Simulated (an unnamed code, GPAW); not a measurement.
# STM contrast on Ta2NS2 MXene under Zr2N(OH)2 MXene, AB, part 2 of 3

What would a tunnelling microscope show on Ta2NS2 MXene under Zr2N(OH)2 MXene, AB?

GPAW 26.7.0 and the unnamed code; unnamed-code plane waves; layer without images along its normal, relaxation of atoms and in-plane cell, with D3(BJ) dispersion; PAW set soft_1 (the session's first sound run).

So far. Step 2 (Relaxation): The relaxation lowered the energy of the cell by 1.22 eV.

## (3) Plane waves, PBE

With the geometry fixed, the planar mean of the potential gives the vacuum level on each side.

This step: GPAW, PAW setups; slab in vacuum (GPAW 26.7.0).

The cell differs from the one that the last finished run ended in (c 55.358 → 32.438 Å).

File run.py:

```python
import json
import numpy as np
from ase import Atoms
from ase.dft.stm import STM
from gpaw import GPAW, PW

slab = Atoms(
    ['S', 'Ta', 'N', 'Ta', 'S', 'H', 'O', 'Zr', 'N', 'Zr', 'O', 'H'],
    positions=[
        [0.00000, 1.89474, 9.00000],
        [1.64089, 0.94737, 10.59021],
        [-0.00000, -0.00000, 11.71937],
        [-0.00000, 1.89474, 12.84282],
        [1.64089, 0.94737, 14.44493],
        [1.64089, 0.94737, 16.47252],
        [1.64089, 0.94737, 17.47532],
        [-0.00000, -0.00000, 18.73620],
        [-0.00000, 1.89474, 19.92789],
        [1.64089, 0.94737, 21.12758],
        [-0.00000, -0.00000, 22.46247],
        [-0.00000, -0.00000, 23.43799]],
    cell=[[3.28178, 0.0, 0.0], [-1.64089, 2.84211, 0.0], [0.0, 0.0, 32.438]],
    pbc=[True, True, False])

slab.calc = GPAW(mode=PW(500), xc='PBE', kpts={'size': (12, 12, 1), 'gamma': True},
                 occupations={'name': 'fermi-dirac', 'width': 0.05}, nbands='160%',
                 convergence={'density': 1e-05}, maxiter=200,
                 poissonsolver={'dipolelayer': 'xy'},
                 symmetry={'tolerance': 1e-3}, txt='slab.txt')
result = {}
energy = slab.get_potential_energy()
fermi = slab.calc.get_fermi_level()
v = slab.calc.get_electrostatic_potential().mean((0, 1)) - fermi
n = slab.calc.get_pseudo_density().mean((0, 1))
L = slab.cell[2, 2]
z = np.arange(len(v)) * L / len(v)
low, high = slab.positions[:, 2].min(), slab.positions[:, 2].max()
below, above = np.interp([low - 6.8, high + 6.8], z, v)
slopes = [np.interp(x, z, np.gradient(v, z)) for x in (low - 6.8, high + 6.8)]
eps = np.array([[slab.calc.get_eigenvalues(k, s) for k in range(len(slab.calc.get_ibz_k_points()))]
                for s in range(slab.calc.get_number_of_spins())]) - fermi
top, bottom = eps[eps < 0].max(), eps[eps > 0].min()
dipole = slab.get_dipole_moment()[2]
print(f'energy {energy:.4f} eV, Fermi level {fermi:.4f} eV, dipole {dipole:.5f} e A')
print(f'potential 6.8 A off the faces, from the Fermi level: lower {below:.4f} eV, upper {above:.4f} eV')
print(f'slope of the potential there: lower {slopes[0]:.5f}, upper {slopes[1]:.5f} eV/A')
print(f'nearest levels on the mesh: {top:.4f} and {bottom:.4f} eV')
print('magnetic moment', round(slab.get_magnetic_moment(), 3))
result.update(energy=energy, fermi=fermi, dipole=dipole, below=below, above=above, slopes=slopes, edges=[top, bottom],
              z=z.tolist(), v=v.tolist(), n=n.tolist(), positions=slab.positions.tolist(),
              forces=slab.get_forces(apply_constraint=False).tolist(), moments=slab.get_magnetic_moments().tolist())

# Images need the states of the whole zone, up to time reversal
slab.calc = slab.calc.fixed_density(symmetry={'point_group': False}, txt='states.txt', nbands='220%',
                                    convergence={'bands': 'CBM+0.8'})
stm = STM(slab)
result['stm'] = []
for bias in [-0.5, 0.5]:
    height = high + 3.5
    current = stm.get_averaged_current(bias, height)
    x, y, h = stm.scan(bias, current)
    i, f = divmod(height / L * stm.ldos.shape[2], 1)
    I = abs((1 - f) * stm.ldos[:, :, int(i)] + f * stm.ldos[:, :, int(i) + 1])
    print(f'bias {bias} V: mean current at 3.5 A {current:.4e}, corrugation {np.ptp(h):.4f} A')
    result['stm'].append(dict(bias=bias, current=current, h=(h - high).tolist(), I=I.tolist()))
json.dump(result, open('result.json', 'w'))
```

On the command line:

```console
$ OMP_NUM_THREADS=1 OPENBLAS_NUM_THREADS=1 python run.py
```

Numbers of over 12 decimals in the logs are rounded to 6 here.

Log:

```text
energy -91.6352 eV, Fermi level 3.1877 eV, dipole 0.13571 e A
potential 6.8 A off the faces, from the Fermi level: lower 4.9995 eV, upper 2.3538 eV
slope of the potential there: lower -0.00065, upper 0.00101 eV/A
nearest levels on the mesh: -0.0606 and 0.0492 eV
magnetic moment 0.0
bias -0.5 V: mean current at 3.5 A 2.0199e-04, corrugation 0.0287 A
bias 0.5 V: mean current at 3.5 A 3.6164e-04, corrugation 0.0315 A
```

This step gave:

| Item | Value |
| --- | --- |
| dipole along the normal | 0.1357 e·Å |
| levels nearest the Fermi level on the mesh | -0.06058, 0.04922 eV from the Fermi level |
| upper work function | 2.354 eV |
| lower work function | 4.999 eV |
| corrugation -0.5 | 0.02873 Å |
| corrugation 0.5 | 0.03146 Å |

The electrostatic potential energy of an electron (without an applied field's), less the Fermi level, planar mean oscillates, so the rows of the table below give means over windows of 2 Å about each position, cut where the curve ends. Its maxima inside the range that stand out by 2 % of the span (Å: eV): 0.6: 5.00, 9.7: -6.52, 11.3: -11.1, 12.1: -11.1, 13.8: -6.70, 15.6: 2.21, 16.8: 0.151, 17.9: -7.35, 19.5: -9.20, 20.4: -9.08, 22.1: -6.68, 23.2: -0.508. Its minima: 9.0: -17.9, 10.6: -22.6, 11.7: -14.9, 12.8: -22.7, 14.5: -18.1, 16.5: -0.478, 17.6: -10.1, 18.7: -22.9, 19.9: -13.5, 21.0: -22.4, 22.4: -10.1, 23.5: -1.30.

The electrostatic potential energy of an electron (without an applied field's), less the Fermi level, planar mean by z; means over each step:

| z (Å) | electrostatic potential energy of an electron (without an applied field's), less the Fermi level, planar mean (eV) |
| --- | --- |
| 0 | 4.74 |
| 2 | 5.00 |
| 4 | 5.00 |
| 6 | 4.98 |
| 8 | -0.741 |
| 10 | -14.6 |
| 12 | -15.1 |
| 14 | -12.1 |
| 16 | 0.567 |
| 18 | -12.3 |
| 20 | -12.8 |
| 22 | -11.1 |
| 24 | 0.402 |
| 26 | 2.16 |
| 28 | 2.34 |
| 30 | 2.35 |
| 32 | 2.46 |

The pseudo valence density, planar mean oscillates, so the rows of the table below give means over windows of 1.26 Å about each position, cut where the curve ends. Its maxima inside the range that stand out by 2 % of the span (Å: e/Å³): 10.6: 1.26, 11.8: 0.741, 12.7: 1.24, 14.1: 0.488, 17.6: 0.812, 18.7: 1.16, 19.9: 0.696, 21.0: 1.14, 22.4: 0.818. Its minima: 11.2: 0.679, 12.2: 0.679, 13.7: 0.448, 16.0: 0.0558, 18.1: 0.518, 19.3: 0.607, 20.5: 0.586, 21.8: 0.443.

Table of pseudo valence density, planar mean by z; means over each step:

z (Å), pseudo valence density, planar mean (e/Å³) and a bar:
```
     4.41       0.00 
     5.67       0.00 
     6.93       0.01 
     8.19       0.20 #######
     9.45       0.47 ###############
    10.71       0.94 ##############################
    11.97       0.76 ########################
    13.23       0.81 ##########################
    14.49       0.40 #############
    15.75       0.11 ###
    17.01       0.43 ##############
    18.27       0.78 #########################
    19.53       0.71 #######################
    20.79       0.84 ###########################
    22.05       0.63 ####################
    23.31       0.23 #######
    24.57       0.01 
    25.83       0.00 
    27.09       0.00 
    28.35       0.00
```

Tip height over the top atom over a1 and a2. Sample bias -0.5 V, constant current at the mean current 3.5 Å over the top atom.

Ten even steps from '0' (3.492 Å) to '9' (3.520 Å):
```
976432101101234679
764432222222344677
544433333333444566
333333444333333444
222334444332223333
112344544321122322
002344443200012210
012344432100011100
012333321000000000
002333200000000000
012332100000000000
123432100000000000
234432211000000112
344433221000001223
566543321000012334
777643210000012346
997643200000023467
997532100000123579
```
Columns: a1 from 0 to 0.944; rows upwards: a2 from 0 to 0.944.

Local density of states summed over the bias window over a1 and a2. Sample bias -0.5 V, constant height 3.5 Å over the top atom.

Ten even steps from '_' (2.00 × 1e-4 arbitrary) to '@' (2.07 × 1e-4 arbitrary):
```
@@%%**==--::..__....__..::--==**%%@@
##**====--::..::::::..::--====**##%%
++======----------------======++++++
------------======------------======
::::::----========----::::::--------
......--====++====--......::::--::::
____::--========--::______..::::..__
__..::--======--::..______......____
__..::--------::..__________________
____..------..______________________
__..::----::..______________________
..::--==--::..______________________
::--====--::::....____________....::
--======----::::..__________..::::--
++****++==----::..________..::----==
##%%##++==--::..__________..::--==++
@@@@%%++==--::____________::--==++%%
@@@@##++--::..__________..::--++##@@
```
Columns: a1 from 0 to 0.944; rows upwards: a2 from 0 to 0.944.

Tip height over the top atom over a1 and a2. Sample bias 0.5 V, constant current at the mean current 3.5 Å over the top atom.

Values in Å, 12 rows by 16 columns, each cell a mean:
```
3.518 3.513 3.507 3.504 3.501 3.498 3.496 3.496 3.496 3.496 3.498 3.501 3.504 3.508 3.514 3.518
3.509 3.506 3.504 3.504 3.502 3.500 3.500 3.500 3.500 3.500 3.503 3.504 3.505 3.507 3.510 3.511
3.502 3.501 3.502 3.503 3.503 3.504 3.504 3.503 3.503 3.502 3.502 3.502 3.502 3.504 3.504 3.504
3.497 3.497 3.499 3.502 3.504 3.505 3.505 3.504 3.501 3.499 3.497 3.498 3.500 3.502 3.501 3.499
3.493 3.496 3.499 3.502 3.504 3.504 3.503 3.500 3.497 3.494 3.493 3.495 3.498 3.498 3.496 3.494
3.494 3.496 3.499 3.502 3.503 3.502 3.500 3.496 3.494 3.493 3.493 3.494 3.495 3.494 3.493 3.493
3.493 3.496 3.500 3.502 3.502 3.498 3.495 3.493 3.493 3.492 3.492 3.492 3.492 3.492 3.492 3.493
3.495 3.499 3.503 3.503 3.501 3.497 3.494 3.494 3.493 3.492 3.491 3.491 3.491 3.492 3.493 3.494
3.501 3.503 3.505 3.503 3.501 3.499 3.498 3.496 3.494 3.492 3.491 3.492 3.494 3.496 3.498 3.499
3.506 3.508 3.508 3.505 3.503 3.502 3.500 3.497 3.493 3.492 3.492 3.494 3.497 3.500 3.502 3.503
3.516 3.517 3.513 3.507 3.504 3.500 3.497 3.494 3.493 3.492 3.493 3.495 3.499 3.503 3.506 3.510
3.521 3.519 3.512 3.506 3.502 3.498 3.494 3.493 3.494 3.493 3.494 3.497 3.501 3.505 3.511 3.518
```
Columns: a1 from 0 to 0.944; rows upwards: a2 from 0 to 0.944.

Local density of states summed over the bias window over a1 and a2. Sample bias 0.5 V, constant height 3.5 Å over the top atom.

Ten even steps from '0' (3.58 × 1e-4 arbitrary) to '9' (3.72 × 1e-4 arbitrary):
```
975432111111234579
754432222222344577
544433333333444555
333333343333333444
222334444332223333
112334443321122322
012344443210012210
012334332100011100
012333321000000000
012333210000000000
012332100000000000
123432100000000000
234432211000000112
344433221000001223
555543321000012334
777543210000012345
997543200000023457
997532100000123579
```
Columns: a1 from 0 to 0.944; rows upwards: a2 from 0 to 0.944.

Force by atom:

| atom | x (eV/Å) | y (eV/Å) | z (eV/Å) | size |
| --- | --- | --- | --- | --- |
| S1 | 0.000 | 0.000 | -0.182 | 0.182 |
| Ta2 | 0.000 | 0.000 | -0.132 | 0.132 |
| N3 | 0.000 | 0.000 | 0.071 | 0.071 |
| Ta4 | 0.000 | 0.000 | 0.042 | 0.042 |
| S5 | 0.000 | 0.000 | 0.070 | 0.070 |
| H6 | 0.000 | 0.000 | -0.147 | 0.147 |
| O7 | 0.000 | 0.000 | 0.233 | 0.233 |
| Zr8 | 0.000 | 0.000 | 0.038 | 0.038 |
| N9 | 0.000 | 0.000 | -0.086 | 0.086 |
| Zr10 | 0.000 | 0.000 | 0.071 | 0.071 |
| O11 | 0.000 | 0.000 | -0.278 | 0.278 |
| H12 | 0.000 | 0.000 | 0.212 | 0.212 |

The potential is flat to 0.001 eV/Å where it is read, so the vacuum is wide enough. The geometry is the other program's minimum (found with a dispersion term); here the largest force on a free atom is 0.28 eV/Å.

## (4) A second plane-wave code

A second program with its own datasets checks the number independently.

This step: unnamed-code plane waves; slab in vacuum with a dipole correction; PAW set soft_1 (unnamed code).

File input.yaml:

```yaml
crystal:
  lattice:
    - [3.2817849933, 0.0, 0.0]
    - [-1.6408924966, 2.8421091739, 0.0]
    - [0.0, 0.0, 55.3575314942]
  atoms:
    - { symbol: S, position: [0.3333333333, 0.6666666667, 0.1793317609] }
    - { symbol: Ta, position: [0.6666666667, 0.3333333333, 0.2080579778] }
    - { symbol: "N", position: [0.0, 0.0, 0.22845546] }
    - { symbol: Ta, position: [0.3333333333, 0.6666666667, 0.2487499773] }
    - { symbol: S, position: [0.6666666667, 0.3333333333, 0.2776911111] }
    - { symbol: H, position: [0.6666666667, 0.3333333333, 0.3143183169] }
    - { symbol: O, position: [0.6666666667, 0.3333333333, 0.3324331769] }
    - { symbol: Zr, position: [0.0, 0.0, 0.3552103498] }
    - { symbol: "N", position: [0.3333333333, 0.6666666667, 0.3767373572] }
    - { symbol: Zr, position: [0.6666666667, 0.3333333333, 0.3984090708] }
    - { symbol: O, position: [0.0, 0.0, 0.4225230046] }
    - { symbol: H, position: [0.0, 0.0, 0.4401452038] }
kpoints:
  mp_grid: { grid: [12, 12, 1] }
hamiltonian:
  xc: pbe
  pseudopotentials: { kind: paw, paw: { folder: soft_1 } }
scf:
  occupations: { method: fermi_dirac, width: 0.05 }
efield:
  axis: 3
  dipole_correction: true
  ramp_width: 0.05
output:
  forces: true
  write_potential: true
  write_density: true
  volumetric_format: npy
```

On the command line:

```console
$ dft run input.yaml --threads 4 --pin off --max-ram 8192MiB --backend cpu --events-out ev --progress --plain --runs-dir out
```

Log:

```text
[...]
Crystal: 12 atoms, lattice volume = 516.330 Å³
Basis set: ecut = 420 eV, 10277 PW (Γ), exchange–correlation on 48×48×750 points (8 copies of the dense FFT grid, shifted against one another)
Bands: 55, of which v1, the nominal top of the filled ones, is band 43 counted from 1 (42 counted from 0)
Symmetry: 6 space group operations
[...]
k-points: 19 of 144 (time reversal used)
[...]
SCF iter   1: F=—  HF=-31993.529152 eV  |F-HF|=—  |Δ(HF+E_count)|=         —  Δρ=6.68e-2  dr2=6.02e1  ethr=3.10e-3  p=0.000 e·Å  D=9.48e-8 V/Å  ΔV_dip=-0.00 eV  dr2_dipole=4.14e0  V_vac-E_F(+/−)=6.67/6.67 eV  ⟨swp⟩=9.8  Hψ=5713  notcnv=0  defer=7
efield: sawtooth ramp at fractional position 0.7847 (placed from the atoms, in the widest stretch of the axis that holds none; the zero of the levels goes with the place), width 0.0500; the density the first Hamiltonian is built on has a dipole p = 0.000 e·Å; the dipole correction subtracts the counter field D = 9.48e-8 V/Å, which shifts the + side's vacuum level by -0.00 eV against the − side's; the planar-averaged density in the ramp window peaks in size at 2.8e-7 e/Å³
[...]
SCF iter   2: F=—  HF=-32018.850672 eV  |F-HF|=—  |Δ(HF+E_count)|=    2.53e1  Δρ=1.10e-1  dr2=3.57e3  ethr=3.10e-3  p=0.524 e·Å  D=1.84e-1 V/Å  ΔV_dip=-10.16 eV  dr2_dipole=3.12e3  V_vac-E_F(+/−)=-3.52/6.65 eV  ⟨swp⟩=27.6  Hψ=18210  notcnv=0  defer=78  recentre
[...]
SCF iter  32: F=-31984.787381 eV  HF=-31984.787381 eV  |F-HF|=4.69e-8  |Δ(HF+E_count)|=   6.59e-7  Δρ=2.62e-6  dr2=3.90e-8  ethr=1.16e-10  p=0.136 e·Å  D=4.76e-2 V/Å  ΔV_dip=-2.63 eV  dr2_dipole=8.52e-11  V_vac-E_F(+/−)=2.34/4.98 eV  ⟨swp⟩=36.9  Hψ=13243  notcnv=0
SCF 1 converged in 32 iterations: F = -31984.787381 eV  dr2 = 3.90e-8
[...]
WARN: The output density's exchange-correlation potential varies sharply where the density is thin. Do not read a vacuum level from v_tot or v_xc, or from such a field of the output density. On a cell that repeats whose density bears no net charge and no dipole along the vacuum's axis use v_es (v_loc + v_h of the components); under efield.dipole_correction with no amplitude use v_es + v_field, which holds any externa [...]
SCF converged after 32 iterations
Free energy (F): -31984.787381 eV
[...]
Internal energy: -31984.764506 eV  (E = F + TS)
E sigma→0 (E₀):  -31984.775944 eV
Entropy (-TS):   -0.022875 eV (-1.906 meV/atom)
Fermi energy:    1.368654 eV
Dipole field:    D = 0.047580 V/Å  (p = 0.135767 e·Å, saw-weighted, corrected)
Work function:   Φ+ = 2.3436 eV   Φ− = 4.9775 eV
Levels:          The Fermi level and band energies are counted from a zero that moves with the ramp; work functions are not
[...]
--- Forces (eV/Å), atoms counted from 1 ---
  atom   1  S     -0.00000000     0.00000000    -0.14236899
  atom   2  Ta    -0.00000000     0.00000000    -0.09367524
  atom   3  N      0.00000000     0.00000000    -0.00219108
  atom   4  Ta     0.00000000    -0.00000000     0.00047050
  atom   5  S      0.00000000     0.00000000     0.03730323
  atom   6  H     -0.00000000    -0.00000000     0.00102316
  atom   7  O     -0.00000000    -0.00000000    -0.00617252
  atom   8  Zr     0.00000000     0.00000000     0.04170761
  atom   9  N      0.00000000     0.00000000     0.00926869
  atom  10  Zr    -0.00000000    -0.00000000     0.07643565
  atom  11  O      0.00000000     0.00000000     0.04724530
  atom  12  H      0.00000000     0.00000000     0.03100684
  max |Σ_I F_I| component: 5.31e-5 eV/Å
--- Band table (eV; the first three rows and the last of 19) ---
  k-point 0: bands = [... 39 lower, -0.2058, 0.0172, 0.0172, 0.8483, 1.0672, 1.0672, 1.1355, 1.4480, ... 8 higher]
  k-point 1: bands = [... 39 lower, -0.7281, 0.0383, 0.5328, 0.7814, 1.0635, 1.2245, 1.2435, 1.5229, ... 8 higher]
  k-point 2: bands = [... 39 lower, -1.0537, -0.5351, 0.2080, 0.9799, 1.4170, 1.4991, 1.6568, 1.7961, ... 8 higher]
  k-point 18: bands = [... 39 lower, -2.6011, 0.8452, 1.0531, 1.4589, 1.6292, 1.6733, 1.7930, 3.7156, ... 8 higher]
```

Elapsed: 62 s, on 4 threads; peak memory 1.2 GiB; 4.1 min of CPU time.

In the SCF lines HF is the Harris–Foulkes energy and dr2 the Hartree energy of the density residual, in eV; the loop may stop once dr2 is under the threshold and the program's other checks hold. Hψ counts applications of the Hamiltonian.

Numbers from this step:

| Property | Result |
| --- | --- |
| free energy | -31984.7874 eV |
| smearing term TS | 0.02288 eV |
| upper work function | 2.344 eV |
| lower work function | 4.978 eV |
| dipole along the normal | 0.1358 e·Å |
| dipole field | 0.04758 V/Å |
| vacuum level above | 3.712 eV |
| vacuum level below | 6.346 eV |

The electrostatic potential energy of an electron (with the applied field's), less the Fermi level, planar mean oscillates, so the rows of the table below give means over windows of 2.07 Å about each position, cut where the curve ends. Its maxima inside the range that stand out by 2 % of the span (Å: eV): 10.6: -6.79, 12.5: -10.7, 14.6: -7.05, 16.7: 2.18, 17.7: -0.103, 21.0: -9.33, 24.1: -0.804. Its minima: 10.0: -8.54, 11.5: -16.8, 13.7: -16.8, 15.2: -8.85, 17.4: -0.578, 19.6: -17.6, 22.1: -17.5, 24.4: -1.38.

Table of electrostatic potential energy of an electron (with the applied field's), less the Fermi level, planar mean by z; means over each step:

z (Å), electrostatic potential energy of an electron (with the applied field's), less the Fermi level, planar mean (eV) and a bar from the least value:
```
     1.03        5.0 ##############################
     3.10        5.0 ##############################
     5.17        5.0 ##############################
     7.24        4.9 ##############################
     9.31       -2.0 ##################
    11.38      -12.1 #
    13.45      -12.9 
    15.52       -5.2 #############
    17.59       -1.4 ###################
    19.66      -12.9 
    21.73      -13.0 
    23.80       -3.7 ################
    25.87        1.6 ########################
    27.94        2.3 ##########################
    30.01        2.3 ##########################
    32.08        2.3 ##########################
    34.15        2.3 ##########################
    36.22        2.3 ##########################
    38.29        2.3 ##########################
    40.36        2.3 ##########################
    42.43        2.3 ##########################
    44.50        3.4 ###########################
    46.57        4.9 ##############################
    48.64        5.0 ##############################
    50.71        5.0 ##############################
    52.78        5.0 ##############################
    54.85        5.0 ##############################
```

[end of part 2 of 3]

[Logs are printed without paths, hosts, clocks, repeated set-up lines and the standing remarks that a program may print on its own settings, such as how far it seeks lower states.]

[Hosts, paths, dates, database ids (printed as entryN), source tags and the programs' standing remarks are cut or masked in the printed files.]
